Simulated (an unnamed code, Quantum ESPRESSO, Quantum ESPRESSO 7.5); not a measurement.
## The work function of Na(110), 5 layers, one monolayer of Ag on hollow sites, level by level

Wanted: work functions and the surface dipole of Na(110), 5 layers, one monolayer of Ag on hollow sites at several levels.

Method: plane-wave DFT, PBE, GBRV ultrasoft pseudopotentials (geometry and cross-check by the unnamed code with PAW datasets; geometry under PBE), in Quantum ESPRESSO 7.5.

This is a report of a sequence of runs, with most program output left out.

**1. The structure**

The cell holds 6 atoms: 5 Na and 1 Ag. Cell: a = 3.663 Å, b = 3.663 Å, c = 30.964 Å, α = 90.0°, β = 90.0°, γ = 70.5°. It derives from Na. Vacuum lies along c.

**2. Geometry from the unnamed code**

The geometry comes first, from a plane-wave PAW code, so that the later runs on this slab share one structure.

input.yaml

```yaml
crystal:
  lattice:
    - [2.9910616844, -2.115, 0.0]
    - [2.9910616844, 2.115, 0.0]
    - [0.0, 0.0, 30.9642467377]
  atoms:
    - { symbol: Na, position: [0.0, 0.0, 0.2680510871] }
    - { symbol: Na, position: [0.5, 0.5, 0.3646483565] }
    - { symbol: Na, position: [0.0, 0.0, 0.461245626] }
    - { symbol: Na, position: [0.5, 0.5, 0.5578428954] }
    - { symbol: Na, position: [0.0, 0.0, 0.6544401648] }
    - { symbol: Ag, position: [0.34, 0.34, 0.7304217855] }
kpoints:
  mp_grid: { grid: [8, 8, 1] }
hamiltonian:
  xc: pbe
scf:
  occupations: { method: fermi_dirac, width: 0.1 }
  convergence: { dr2_threshold: 1.0e-08 }
efield:
  axis: 3
  dipole_correction: true
  ramp_position: 0.97
  ramp_width: 0.04
relax:
  f_tol: 0.01
  constraints: [{ sites: [0, 1, 2] }]
output:
  write_potential: true
  write_density: true
  volumetric_format: npy
```

The run is started by

```sh
$ dft run input.yaml --threads 4 --pin off --max-ram 8192MiB --backend cpu --events-out ev --progress --plain --runs-dir out
```

The job ended after 28 s (4 threads of Intel Xeon 6975P-C (Granite Rapids), shared host; peak memory 0.86 GiB; 1.7 min of CPU time).

The steps of the relaxation:

```
step  energy less that of the first step (eV)  largest force component (eV/Å)
   1                                   0.0000                          0.2860
   2                                  -0.0337                          0.2297
   3                                  -0.0796                          0.0577
   4                                  -0.0854                          0.0421
   5                                  -0.0862                          0.0064
   6                                  -0.0864                          0.0055
   7                                  -0.0866                          0.0045
   8                                  -0.0867                          0.0033
```

Forces are held to the 2 operations that the run works with; a distortion that breaks them can't arise in this run.

The atoms that moved most (Å):

```
atom      dx     dy      dz  length
 Ag6   0.401  0.000  -0.402   0.568
 Na4  -0.076  0.000  -0.034   0.083
 Na5  -0.065  0.000  -0.003   0.065
```

Final coordinates:

```cif
data_structure
_symmetry_space_group_name_H-M 'P 1'
_symmetry_Int_Tables_number 1
_cell_length_a 3.6633
_cell_length_b 3.6633
_cell_length_c 30.9642
_cell_angle_alpha 90.000
_cell_angle_beta 90.000
_cell_angle_gamma 70.529
_cell_volume 391.77
loop_
_atom_site_label
_atom_site_type_symbol
_atom_site_fract_x
_atom_site_fract_y
_atom_site_fract_z
_atom_site_occupancy
Na1 Na 0.00000 0.00000 0.26805 1
Na2 Na 0.50000 0.50000 0.36465 1
Na3 Na 0.00000 0.00000 0.46125 1
Na4 Na 0.48729 0.48729 0.55676 1
Na5 Na 0.98921 0.98921 0.65435 1
Ag6 Ag 0.40701 0.40701 0.71743 1
```

The relaxation lowers the energy by 14 meV an atom. Held were the atoms numbered 1, 2 and 3; the forces quoted are those on the free ones.

Read from the output:

```
free energy                     : -15021.6359 eV
energy at zero smearing         : -15021.5837 eV
smearing term TS                : 0.1045 eV
Fermi energy                    : -0.1260 eV
symmetry operations             : 2
work function of the upper face : 4.113 eV
work function of the lower face : 2.848 eV
dipole along the normal         : -0.08844 e·Å
```

**3. SCF with pw.x**

The two faces differ, so the slab has a dipole. tefield with eamp = 0 and dipfield cancel the false field of the periodic images; the ramp (emaxpos, eopreg) must lie in the vacuum. pw.x drops all symmetry for this, which costs k-points.

Level of this step: plane-wave DFT, PBE, GBRV ultrasoft pseudopotentials (Quantum ESPRESSO 7.5).

scf.in

```
&control
  prefix = 'scf'
  outdir = './out'
  pseudo_dir = './pseudo'
  calculation = 'scf'
  tprnfor = .true.
  tefield = .true.
  dipfield = .true.
/
&system
  ibrav = 0
  nat = 6
  ntyp = 2
  ecutwfc = 40
  ecutrho = 200
  occupations = 'smearing'
  smearing = 'mv'
  degauss = 0.02
  edir = 3
  emaxpos = 0.97
  eopreg = 0.04
  eamp = 0.0
/
&electrons
  conv_thr = 1e-07
  mixing_beta = 0.4
  electron_maxstep = 120
  mixing_mode = 'local-TF'
/
ATOMIC_SPECIES
  Na  22.9898  na_pbe_v1.5.uspp.F.UPF
  Ag  107.8682  ag_pbe_v1.4.uspp.F.UPF
CELL_PARAMETERS angstrom
  2.99106168440000 -2.11500000000000 0.00000000000000
  2.99106168440000 2.11500000000000 0.00000000000000
  0.00000000000000 0.00000000000000 30.96424673770000
ATOMIC_POSITIONS crystal
  Na  0.000000000000 0.000000000000 0.268051087100
  Na  0.500000000000 0.500000000000 0.364648356500
  Na  0.000000000000 0.000000000000 0.461245626000
  Na  0.487289724652 0.487289724652 0.556757632164
  Na  -0.010789283974 -0.010789283974 0.654352294858
  Ag  0.407014731796 0.407014731796 0.717425688087
K_POINTS automatic
  8 8 1 0 0 0
```

The run is started by

```sh
$ OMP_NUM_THREADS=1 mpirun -n 4 pw.x -nk 4 -in scf.in > scf.out
```

The run ended without convergence. The estimated SCF accuracy went from 1.58e+03 Ry in the first cycle kept to 0.164 Ry at best and 0.164 Ry in the last.

More iterations help only where the error still falls; otherwise the mixing, the start or the set-up has to change.

**4. SCF with pw.x, with startingpot = atomic**

A first try, with the settings that serve most slabs.

esm.try.in

```
&control
  prefix = 'esm'
  outdir = './out'
  pseudo_dir = './pseudo'
  calculation = 'scf'
  tprnfor = .true.
/
&system
  ibrav = 0
  nat = 6
  ntyp = 2
  ecutwfc = 40
  ecutrho = 200
  occupations = 'smearing'
  smearing = 'mv'
  degauss = 0.02
  assume_isolated = 'esm'
  esm_bc = 'bc1'
/
&electrons
  conv_thr = 1e-07
  mixing_beta = 0.4
  electron_maxstep = 120
  mixing_mode = 'local-TF'
/
ATOMIC_SPECIES
  Na  22.9898  na_pbe_v1.5.uspp.F.UPF
  Ag  107.8682  ag_pbe_v1.4.uspp.F.UPF
CELL_PARAMETERS angstrom
  2.99106168440000 -2.11500000000000 0.00000000000000
  2.99106168440000 2.11500000000000 0.00000000000000
  0.00000000000000 0.00000000000000 30.96424673770000
ATOMIC_POSITIONS crystal
  Na  0.000000000000 0.000000000000 -0.224687300493
  Na  0.500000000000 0.500000000000 -0.128090031093
  Na  0.000000000000 0.000000000000 -0.031492761593
  Na  0.487289724652 0.487289724652 0.064019244571
  Na  -0.010789283974 -0.010789283974 0.161613907264
  Ag  0.407014731796 0.407014731796 0.224687300493
K_POINTS automatic
  8 8 1 0 0 0
```

The run is started by

```sh
$ OMP_NUM_THREADS=1 mpirun -n 4 pw.x -nk 4 -in esm.try.in > esm.try.out
```

The run ended without convergence. The estimated SCF accuracy went from 388 Ry in the first cycle kept to 0.00892 Ry at best and 0.00892 Ry in the last.

From atomic densities this run did not converge under open boundaries; a start from the density of a periodic run is one way round.

**5. Self-consistent run**

A plain periodic run, loosely converged, makes a sound starting density. Its levels are not used.

esm.pre.in, as its differences from the input of step 4:

```diff
@@ -1,3 +1,3 @@
 &control
-  prefix = 'esm'
+  prefix = 'esm.pre'
   outdir = './out'
@@ -16,7 +16,5 @@
   degauss = 0.02
-  assume_isolated = 'esm'
-  esm_bc = 'bc1'
 /
 &electrons
-  conv_thr = 1e-07
+  conv_thr = 1e-05
   mixing_beta = 0.4
```

The run is started by

```sh
$ OMP_NUM_THREADS=1 mpirun -n 4 pw.x -nk 4 -in esm.pre.in > esm.pre.out
```

Numbers from this step:

| Item | Value |
| --- | --- |
| free energy | -10507.3005 eV |
| Fermi energy | -0.1805 eV |

**6. Self-consistent run: open boundaries by the effective screening medium**

The run with open boundaries is repeated, now from the density of the periodic run.

The effective screening medium with bc1 puts vacuum on both sides and removes the images along the normal. The slab must sit about z = 0, symmetry is kept, and the .esm1 file holds the planar potential.

esm.in, as its differences from the input of step 5:

```diff
@@ -1,3 +1,3 @@
 &control
-  prefix = 'esm.pre'
+  prefix = 'esm'
   outdir = './out'
@@ -16,5 +16,7 @@
   degauss = 0.02
+  assume_isolated = 'esm'
+  esm_bc = 'bc1'
 /
 &electrons
-  conv_thr = 1e-05
+  conv_thr = 1e-07
   mixing_beta = 0.4
@@ -22,2 +24,3 @@
   mixing_mode = 'local-TF'
+  startingpot = 'file'
 /
```

The run is started by

```sh
$ cp -r out/esm.pre.save out/esm.save
$ OMP_NUM_THREADS=1 mpirun -n 4 pw.x -nk 4 -in esm.in > esm.out
```

Numbers from this step:

- free energy: -10507.2963 eV
- Fermi energy: -3.475 eV
- vacuum line at the lower end of the cell, over the Fermi level: 2.840 eV
- vacuum line at the upper end of the cell, over the Fermi level: 4.111 eV

The potential energy, planar mean oscillates, so the rows of the table below give means over windows of 2.99 Å about each position, cut where the curve ends. Its maxima inside the range that stand out by 2 % of the span (Å: eV): -7.0: 23.4, -5.5: 1.84, -4.0: 23.5, -2.5: 1.83, -1.0: 23.5, 0.5: 1.77, 1.9: 23.6, 3.4: 1.81, 5.0: 24.1. Its minima: -7.8: 0.302, -6.2: 0.561, -4.7: 0.627, -3.2: 0.567, -1.7: 0.600, -0.2: 0.595, 1.1: 0.612, 2.8: 0.518, 4.2: 0.624, 7.0: -11.1.

Electrostatic potential energy of an electron; zero at the Fermi level. Table of potential energy, planar mean by z; means over each step:

```
 z (Å)  potential energy, planar mean (eV)
-13.98                                2.84
-10.99                                2.81
 -8.00                                7.11
 -5.01                                7.19
 -2.02                                7.21
  0.97                                7.27
  3.96                                7.27
  6.95                               -1.91
  9.94                                4.03
 12.93                                4.11
```

The vacuum levels are read from the outermost 0.7 Å of the cell on either side.

The run needed 22 iterations to bring the estimated error under 1e-07 Ry; the largest force on any atom, held or free, is 0.03 eV/Å.

**7. Ground state: rev-vdW-DF2, GBRV ultrasoft**

Next, another level on the same atoms.

Level of this step: plane-wave DFT, rev-vdW-DF2, GBRV ultrasoft pseudopotentials made under PBE (Quantum ESPRESSO 7.5). input_dft overrides the functional of the files.

gbrv-vdw-df2-b86r.in, as its differences from the input of step 6:

```diff
@@ -1,3 +1,3 @@
 &control
-  prefix = 'esm'
+  prefix = 'gbrv-vdw-df2-b86r'
   outdir = './out'
@@ -13,2 +13,3 @@
   ecutrho = 200
+  input_dft = 'vdw-df2-b86r'
   occupations = 'smearing'
@@ -24,3 +25,2 @@
   mixing_mode = 'local-TF'
-  startingpot = 'file'
 /
```

The run is started by

```sh
$ OMP_NUM_THREADS=1 mpirun -n 4 pw.x -nk 4 -in gbrv-vdw-df2-b86r.in > gbrv-vdw-df2-b86r.out
```

This step gave:

| Quantity | Value |
| --- | --- |
| free energy | -10506.9693 eV |
| Fermi energy | -3.658 eV |
| vacuum line at the lower end of the cell, over the Fermi level | 2.944 eV |
| vacuum line at the upper end of the cell, over the Fermi level | 4.372 eV |

The potential energy, planar mean oscillates, so the rows of the table below give means over windows of 2.99 Å about each position, cut where the curve ends. Its maxima inside the range that stand out by 2 % of the span (Å: eV): -7.0: 23.4, -5.5: 1.82, -4.0: 23.5, -2.5: 1.84, -1.0: 23.5, 0.5: 1.78, 1.9: 23.6, 3.4: 1.83, 5.0: 24.1. Its minima: -7.8: 0.323, -6.2: 0.553, -4.7: 0.630, -3.2: 0.586, -1.7: 0.619, -0.2: 0.614, 1.1: 0.629, 2.8: 0.551, 4.2: 0.636, 7.0: -11.0.

Electrostatic potential energy of an electron; zero at the Fermi level. Potential energy, planar mean against z; means over each step:

```
 z (Å)  potential energy, planar mean (eV)
-13.98                                2.94
-10.99                                2.91
 -8.00                                7.13
 -5.01                                7.18
 -2.02                                7.23
  0.97                                7.29
  3.96                                7.29
  6.95                               -1.78
  9.94                                4.29
 12.93                                4.37
```

The upper face goes from 4.111 eV (PBE, GBRV) to 4.372 eV, a change of +0.261 eV.

**8. Ground state: LDA, GBRV ultrasoft**

Level of this step: plane-wave DFT, LDA, GBRV ultrasoft pseudopotentials (Quantum ESPRESSO 7.5).

gbrv-lda.in, as its differences from the input of step 7:

```diff
@@ -1,3 +1,3 @@
 &control
-  prefix = 'gbrv-vdw-df2-b86r'
+  prefix = 'gbrv-lda'
   outdir = './out'
@@ -13,3 +13,2 @@
   ecutrho = 200
-  input_dft = 'vdw-df2-b86r'
   occupations = 'smearing'
@@ -27,4 +26,4 @@
 ATOMIC_SPECIES
-  Na  22.9898  na_pbe_v1.5.uspp.F.UPF
-  Ag  107.8682  ag_pbe_v1.4.uspp.F.UPF
+  Na  22.9898  na_lda_v1.5.uspp.F.UPF
+  Ag  107.8682  ag_lda_v1.4.uspp.F.UPF
 CELL_PARAMETERS angstrom
```

The run is started by

```sh
$ OMP_NUM_THREADS=1 mpirun -n 4 pw.x -nk 4 -in gbrv-lda.in > gbrv-lda.out
```

Read from the output:

| Property | Result |
| --- | --- |
| free energy | -10493.1625 eV |
| Fermi energy | -3.732 eV |
| vacuum line at the lower end of the cell, over the Fermi level | 2.960 eV |
| vacuum line at the upper end of the cell, over the Fermi level | 4.503 eV |

The potential energy, planar mean oscillates, so the rows of the table below give means over windows of 2.99 Å about each position, cut where the curve ends. Its maxima inside the range that stand out by 2 % of the span (Å: eV): -7.0: 24.1, -5.5: 2.02, -4.0: 24.2, -2.5: 2.00, -1.0: 24.2, 0.5: 1.95, 1.9: 24.3, 3.4: 1.97, 5.0: 24.9. Its minima: -7.8: 0.464, -6.2: 0.751, -4.7: 0.825, -3.2: 0.757, -1.7: 0.792, -0.2: 0.785, 1.1: 0.793, 2.8: 0.693, 4.2: 0.836, 7.0: -10.7.

Electrostatic potential energy of an electron; zero at the Fermi level. Table of potential energy, planar mean by z; means over each step:

z (Å), potential energy, planar mean (eV) and a bar from the least value:
```
   -13.98        3.0 ###############
   -10.99        2.9 ###############
    -8.00        7.4 #############################
    -5.01        7.5 ##############################
    -2.02        7.5 ##############################
     0.97        7.6 ##############################
     3.96        7.6 ##############################
     6.95       -1.5 
     9.94        4.4 ###################
    12.93        4.5 ####################
```

The upper face goes from 4.111 eV (PBE, GBRV) to 4.503 eV, a change of +0.393 eV.

**9. SCF with pw.x: LDA, PseudoDojo norm-conserving**

Level of this step: plane-wave DFT, LDA, PseudoDojo norm-conserving pseudopotentials (Quantum ESPRESSO 7.5).

dojo-lda.in, as its differences from the input of step 8:

```diff
@@ -1,3 +1,3 @@
 &control
-  prefix = 'gbrv-lda'
+  prefix = 'dojo-lda'
   outdir = './out'
@@ -11,4 +11,4 @@
   ntyp = 2
-  ecutwfc = 40
-  ecutrho = 200
+  ecutwfc = 76
+  ecutrho = 304
   occupations = 'smearing'
@@ -26,4 +26,4 @@
 ATOMIC_SPECIES
-  Na  22.9898  na_lda_v1.5.uspp.F.UPF
-  Ag  107.8682  ag_lda_v1.4.uspp.F.UPF
+  Na  22.9898  Na.dojo-sr-lda-0.4.1-standard.upf
+  Ag  107.8682  Ag.dojo-sr-lda-0.4.1-standard.upf
 CELL_PARAMETERS angstrom
```

The run is started by

```sh
$ OMP_NUM_THREADS=1 mpirun -n 4 pw.x -nk 4 -in dojo-lda.in > dojo-lda.out
```

Read from the output:

```
free energy                                                    : -10421.8018 eV
Fermi energy                                                   : -3.727 eV
vacuum line at the lower end of the cell, over the Fermi level : 2.942 eV
vacuum line at the upper end of the cell, over the Fermi level : 4.511 eV
```

[end of part 1 of 2]

[Logs are printed without paths, hosts, clocks, repeated set-up lines and the standing remarks that a program may print on its own settings, such as how far it seeks lower states.]

[Hosts, paths, dates, database ids (printed as entryN), source tags and the programs' standing remarks are cut or masked in the printed files.]

[Maps of the electrostatic potential energy from the unnamed code leave out the sawtooth potential of an applied field or a dipole correction, so their vacuum need not be flat; planar profiles and work functions include it.]
